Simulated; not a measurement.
**Quasiparticle gap of PtSeS (1T monolayer)**

Wanted: the gap of PtSeS (1T monolayer) with a many-body correction, and the time that it takes.

Method: PBEsol, then G0W0 on it, plane waves, PAW.

Report form: the programs' logs are mostly left out.

**1. The structure**

The cell holds 3 atoms: 1 Pt, 1 S and 1 Se. Cell: a = 3.587 Å, b = 3.587 Å, c = 28.300 Å, α = 90.0°, β = 90.0°, γ = 120.0°. Vacuum lies along c.

The structure was relaxed with PBEsol-D3(BJ). The runs that relaxed it are not among those shown. Spin-orbit coupling is left out unless a step names it. The default PAW set here is soft_2. Its files were made with PBE. The Coulomb interaction is cut off across the vacuum.

**2. The PBEsol band structure**

Levels along a band path and on the mesh show where this functional puts the band edges.

This step: DFT, PBEsol, plane waves, PAW.

Input file input.yaml:

```yaml
crystal:
  lattice:
    - [3.5869349981, 0.0, 0.0]
    - [-1.793467499, 3.10637683, 0.0]
    - [0.0, 0.0, 28.3]
  atoms:
    - { symbol: Pt, position: [0.0, 0.0, 0.5024055174] }
    - { symbol: S, position: [0.3333333333, 0.6666666667, 0.5449548466] }
    - { symbol: Se, position: [0.6666666667, 0.3333333333, 0.4550451534] }
  periodic: [true, true, false]
kpoints:
  mp_grid: { grid: [6, 6, 1] }
  band_path:
    path:
      - [0, 0, 0]
      - [0.5, 0, 0]
      - [0.3333333333333, 0.3333333333333, 0]
      - [0, 0, 0]
    npoints: 10
hamiltonian:
  xc: pbesol
scf:
  occupations: { method: fermi_dirac, width: 0.02 }
  n_extra_bands: 5
output:
  eigenvalues: true
  write_density: true
  write_potential: true
  elf: true
  volumetric_format: npy
```

On the command line:

```
> dft run input.yaml --threads 4 --pin off --max-ram 17510MiB --backend cpu --events-out ev --progress --plain --runs-dir out
```

Elapsed: 8.1 s, on 4 threads of Arm Neoverse N1, shared host; peak memory 0.56 GiB.

Numbers from this step:

| Item | Value |
| --- | --- |
| filled bands | 20 |
| gap | 1.557 eV |
| valence top at | k = (0.133, 0.133, 0.000) |
| conduction bottom at | k = (0.250, 0.000, 0.000) |
| least direct gap | 1.674 eV |
| cell height | 28.3 Å |
| thickness between outer atoms | 2.544 Å |
| ionisation potential (top face) | 6.334 eV |
| electron affinity (top face) | 4.777 eV |

Over mesh and path the gap is 1.557 eV, from k = (0.133, 0.133, 0.000) to k = (0.250, 0.000, 0.000). The least direct gap found is 1.674 eV, at k = (0.200, 0.000, 0.000). On the 6×6×1 mesh alone the same run gives 1.698 eV, so that mesh misses an edge of PBEsol: 1.698 − 1.557 = +0.141 eV. The program's warnings for this run: xc potential rough in thin density.

Electronic bands along the path, in eV, zero at the top of the highest nominally filled band:

| point | band 17 | band 18 | band 19 | band 20 | band 21 | band 22 | band 23 | band 24 |
| --- | --- | --- | --- | --- | --- | --- | --- | --- |
| Γ | -1.28 | -0.65 | -0.12 | -0.12 | 3.20 | 3.20 | 4.85 | 5.58 |
| halfway | -2.27 | -0.65 | -0.38 | -0.22 | 1.56 | 2.72 | 5.82 | 6.19 |
| M | -2.40 | -1.96 | -1.96 | -1.47 | 2.68 | 2.91 | 5.03 | 6.31 |
| halfway | -2.57 | -2.29 | -1.34 | -0.85 | 2.03 | 2.53 | 5.82 | 7.50 |
| K | -2.82 | -2.31 | -1.05 | -0.77 | 1.68 | 2.21 | 6.45 | 8.44 |
| halfway | -2.30 | -0.94 | -0.68 | -0.02 | 1.85 | 2.05 | 6.35 | 6.77 |
| Γ | -1.28 | -0.65 | -0.12 | -0.12 | 3.20 | 3.20 | 4.85 | 5.58 |

ELF in the ca plane at fractional y = 0.000, with atoms of Pt within 0.2 Å of it. It is the smooth field of the valence electrons, not physical close to the nuclei.

Ten even steps from '0' (0.00) to '9' (0.70), each cell a mean:
```
00000000000000000001347999642100000000000000
00000000000000000123444676433210000000000000
00000000000000012467765444566542000000000000
00000000000000025799986324799975200000000000
00000000000000125899986324799986310000000000
00000000000000013688875334688763100000000000
00000000000000001235554554454321000000000000
00000000000000000012345897532100000000000000
00000000000000000001358999742100000000000000
```
Columns run along c (16.0 Å, from fractional 0.20 to 0.76 of the cell), rows up along a (3.6 Å). Atoms in or near the plane, at fractional coordinates: Pt at (0.50, 0.00).

Electrostatic potential energy in the ca plane at fractional y = 0.000, with atoms of Pt within 0.2 Å of it. With pseudopotentials it is smooth inside the atoms' cores, unlike the true potential.

Values in eV, 5 rows by 16 columns, each cell a mean:
```
  0   0   0   0  -1  -2 -15 -45 -20  -1   0   0   0   0   0   0
  0   0   0   0  -1  -4  -7 -12  -7  -2   0   0   0   0   0   0
  0   0   0   0  -1  -5  -9  -4  -7  -3   0   0   0   0   0   0
  0   0   0   0  -1  -3  -8 -21  -8  -2   0   0   0   0   0   0
  0   0   0   0  -1  -1 -17 -47 -23  -1   0   0   0   0   0   0
```
Columns run along c (16.0 Å, from fractional 0.24 to 0.81 of the cell; values clipped at the 3rd and 97th percentile), rows up along a (3.6 Å). Atoms in or near the plane, at fractional coordinates: Pt at (0.50, 0.00).

**3. The quasiparticle correction**

G0W0 replaces the xc potential by a self-energy built once from the orbitals of the start. Levels are corrected in the window of bands that the input names, at points of the mesh.

This step: G0W0 on PBEsol, plane waves, PAW.

input.yaml, the sections that differ from step 2:

```yaml
kpoints:
  mp_grid: { grid: [6, 6, 1] }
scf:
  occupations: { method: fixed }
  convergence: { dr2_threshold: 1.0e-10 }
gw:
  n_empty_bands: 465
  ecut_chi: 75.0
  qp_bands: [v2, c2]
  qp_kpoints: band_edges
  screening: { model: contour_deformation }
# crystal, hamiltonian: as in step 2
# output: removed
```

Wall time 8 min (4 threads); peak memory 4.7 GiB; 31 min of CPU time.

This step gave:

```
bands summed                                    : 485
plane waves in the screening matrix             : 501
q-points in the mesh                            : 36
G0W0 gap over the corrected points              : 2.666 eV
k of the valence top                            : 0, 0.1667, 0
k of the conduction bottom                      : 0.3333, 0.3333, 0
starting gap on the mesh                        : 1.698 eV
Z at the valence top                            : 0.7068
Z at the conduction bottom                      : 0.7182
least direct G0W0 gap over the corrected points : 2.813 eV
```

Over 6 of 7 irreducible mesh points the G0W0 gap is 2.666 eV, from k = (0.000, 0.167, 0.000) to k = (0.333, 0.333, 0.000). The PBEsol gap of this run on the mesh is 1.698 eV. The two states that bound the G0W0 gap lie that far apart at the start, so the correction of the gap is 2.666 − 1.698 = +0.968 eV.

Labels follow the order of the start: v1 is the top filled band, c1 the lowest empty one; levels that stay degenerate share a row, the window can cut a multiplet, doubted levels are not marked in this list, bands outside the window were not corrected, and the list may be a part of the corrected levels. Levels before and after the correction, in eV, zero at the valence-band top of each column:

|  | conduction bottom | valence top |
| --- | --- | --- |
| Kohn-Sham | 1.70 | 0.00 |
| G0W0 | 2.67 | 0.00 |

|  | level | occupation | energy (eV) |
| --- | --- | --- | --- |
| Kohn-Sham | (0 0.167 0) v2 | 2 | -0.110 |
| Kohn-Sham | (0 0.167 0) v1 | 2 | 0.000 |
| Kohn-Sham | (0 0.167 0) c1 | 0 | 1.849 |
| Kohn-Sham | (0 0.167 0) c2 | 0 | 2.849 |
| Kohn-Sham | (0.333 0.333 0) v2 | 2 | -1.029 |
| Kohn-Sham | (0.333 0.333 0) v1 | 2 | -0.752 |
| Kohn-Sham | (0.333 0.333 0) c1 | 0 | 1.698 |
| Kohn-Sham | (0.333 0.333 0) c2 | 0 | 2.226 |
| G0W0 | (0 0.167 0) v2 | 2 | -0.070 |
| G0W0 | (0 0.167 0) v1 | 2 | 0.000 |
| G0W0 | (0 0.167 0) c1 | 0 | 2.813 |
| G0W0 | (0 0.167 0) c2 | 0 | 3.842 |
| G0W0 | (0.333 0.333 0) v2 | 2 | -1.024 |
| G0W0 | (0.333 0.333 0) v1 | 2 | -0.740 |
| G0W0 | (0.333 0.333 0) c1 | 0 | 2.666 |
| G0W0 | (0.333 0.333 0) c2 | 0 | 3.230 |

The parts of the quasiparticle energy for the two states that bound the G0W0 gap, in eV on the run's own scale (QP = start + Σx + Σc − Vxc, with Σc at the quasiparticle energy):

| edge | k | band | start | Σx | Σc | Vxc | Z | QP |
| --- | --- | --- | --- | --- | --- | --- | --- | --- |
| valence top | (0.000, 0.167, 0.000) | 20 | −5.992 | −21.221 | 2.279 | −18.622 | 0.707 | −6.314 |
| conduction bottom | (0.333, 0.333, 0.000) | 21 | −4.294 | −15.890 | −2.957 | −19.494 | 0.718 | −3.648 |

**4. Spin-orbit coupling**

This run has two-component orbitals with spin-orbit coupling.

This step: DFT, PBEsol with spin-orbit coupling, plane waves, PAW.

input.yaml, the sections that differ from step 3:

```yaml
kpoints:
  mp_grid: { grid: [6, 6, 1] }
  band_path:
    path:
      - [0.0, 0.0, 0.0]
      - [0.5, 0.0, 0.0]
      - [0.3333333333, 0.3333333333, 0.0]
      - [0.1333333333, 0.1333333333, 0.0]
      - [0.25, 0.0, 0.0]
      - [0.2, 0.0, 0.0]
    npoints: 1
scf:
  occupations: { method: fixed }
  n_extra_bands: 10
magnetization:
  noncollinear: true
  spin_orbit: true
output:
  eigenvalues: true
# crystal, hamiltonian: as in step 3
# gw: removed
```

The job ended after 27 s (4 threads; peak memory 1.4 GiB; 1.7 min of CPU time).

Numbers from this step:

| Quantity | Value |
| --- | --- |
| gap | 1.401 eV |
| valence top at | k = (0.133, 0.133, 0.000) |
| conduction bottom at | k = (0.250, 0.000, 0.000) |
| least direct gap | 1.528 eV |
| cell height | 28.3 Å |
| thickness between outer atoms | 2.544 Å |
| ionisation potential (top face) | 6.186 eV |
| electron affinity (top face) | 4.784 eV |

Over mesh and listed points the gap is 1.401 eV, from k = (0.133, 0.133, 0.000) to k = (0.250, 0.000, 0.000). The least direct gap found is 1.528 eV, at k = (0.200, 0.000, 0.000). On the 6×6×1 mesh alone the same run gives 1.582 eV, so that mesh misses an edge of PBEsol+SOC: 1.582 − 1.401 = +0.181 eV. PBEsol+SOC against PBEsol: 1.401 − 1.557 = −0.156 eV, with the same mesh, set of files (read in its fully relativistic form for the spin-orbit run) and cutoff, and both edges at the same k points. The spin-orbit run sees mesh and listed points alone, so its gap is an upper bound: the coupling can move an edge off these points, the more so as this crystal has no centre of inversion, and the change over the zone, its sign included where it is small, is not known.

**5. The runs together**

Each gap is the least one over the points named; times are wall times on shared hosts, not benchmarks. A G0W0 time includes the run's own self-consistent start. Runs with listed points see these and the mesh alone, so an edge that moves elsewhere is missed. Rows marked * are further runs, not shown as steps, whose inputs differ from the G0W0 step on the same start in the columns given; solver thresholds can differ too.

| level | mesh | files, cutoff | bands summed, screening | points | gap (eV) | valence top | conduction bottom | least direct gap (eV) | time |
| --- | --- | --- | --- | --- | --- | --- | --- | --- | --- |
| PBEsol | 6×6×1 | soft_2 PAW, 420 eV | - | mesh and path | 1.557 | (0.133, 0.133, 0.000) | (0.250, 0.000, 0.000) | 1.674 | 8.1 s |
| PBEsol+SOC | 6×6×1 | soft_2 PAW, 420 eV | - | mesh and listed points | 1.401 | (0.133, 0.133, 0.000) | (0.250, 0.000, 0.000) | 1.528 | 27 s |
| G0W0@PBEsol* | 6×6×1 | soft_2 PAW, 420 eV | 207, 41 eV | 6 of 7 irreducible mesh points | 2.634 | (0.167, 0.167, 0.000) | (0.333, 0.333, 0.000) | 2.782 | 94 s |
| G0W0@PBEsol | 6×6×1 | soft_2 PAW, 420 eV | 485, 75 eV | 6 of 7 irreducible mesh points | 2.666 | (0.000, 0.167, 0.000) | (0.333, 0.333, 0.000) | 2.813 | 8 min |

**6. Summary of results**

| Item | Value |
| --- | --- |
| PBEsol gap over mesh and path | 1.557 eV, from k = (0.133, 0.133, 0.000) to k = (0.250, 0.000, 0.000) |
| G0W0@PBEsol gap over 6 of 7 irreducible mesh points | 2.666 eV, from k = (0.000, 0.167, 0.000) to k = (0.333, 0.333, 0.000) |
| PBEsol+SOC gap over mesh and listed points | 1.401 eV |
| GW settings | 6×6×1 mesh, 465 empty bands, screening to 75 eV |
| known limits | finite bands, screening cutoff and k mesh; no spin-orbit coupling in G0W0; no spin polarisation |

Over 6 of 7 irreducible mesh points the G0W0 gap is 2.666 eV, from k = (0.000, 0.167, 0.000) to k = (0.333, 0.333, 0.000). The PBEsol gap of this run on the mesh is 1.698 eV. The two states that bound the G0W0 gap lie that far apart at the start, so the correction of the gap is 2.666 − 1.698 = +0.968 eV. The valence state moves by −6.314 − (−5.992) = −0.322 eV and the conduction state by −3.648 − (−4.294) = +0.646 eV, on the run's own scale; how far single levels stand from their limit in bands is not shown. Over mesh and path, PBEsol puts the valence top at k = (0.133, 0.133, 0.000) and conduction bottom at k = (0.250, 0.000, 0.000), where no G0W0 correction was computed. The G0W0 gap over the whole zone is therefore not known from this run; at its settings it can only be equal to or under the 2.666 eV found, and no correction is carried over from another point. For the start itself the gap is 1.557 eV over mesh and path and 1.698 eV on the mesh of the G0W0 run. From 207 bands and 41 eV to 485 bands and 75 eV the gap moves by 2.666 − 2.634 = +0.032 eV; bands and screening cutoff rise together, so their parts are not told apart. The states that bound the gap change along the series, so no limit is drawn and it is not known. PBEsol+SOC against PBEsol: 1.401 − 1.557 = −0.156 eV, with the same mesh, set of files (read in its fully relativistic form for the spin-orbit run) and cutoff, and both edges at the same k points. The spin-orbit run sees mesh and listed points alone, so its gap is an upper bound: the coupling can move an edge off these points, the more so as this crystal has no centre of inversion, and the change over the zone, its sign included where it is small, is not known. What spin-orbit coupling does to the G0W0 levels was not computed, so no sum with the G0W0 gap is formed. The G0W0 runs are scalar-relativistic. The runs have no spin polarisation, and the cell holds Pt; whether a magnetic state lies lower is not shown here. Where d states form a band edge, one-shot GW is known to depend on its start; the orbital character of the edges was not analysed here. No pair of G0W0 runs that differ in the mesh alone is shown (6×6×1 is a supercell whose nearest images lie 22 Å apart), so the error from the mesh is not known here. G0W0 is shown with one set of atomic data (soft_2 PAW), so the error from the files is not known here.

[Paths, hosts, dates, memory and timing lines, banners, echoed tables and standing remarks are left out of the program output.]

[Logs are printed without paths, hosts, clocks, repeated set-up lines and the standing remarks that a program may print on its own settings, such as how far it seeks lower states.]

[Runs of the session that timed out or met a known fault of the program may be left out.]

[Cells called generated may have been cut or substituted from an entry of the Crystallography Open Database or the Materials Project.]

[Hosts, paths, dates, database ids (printed as entryN), source tags and the programs' standing remarks are cut or masked in the printed files.]
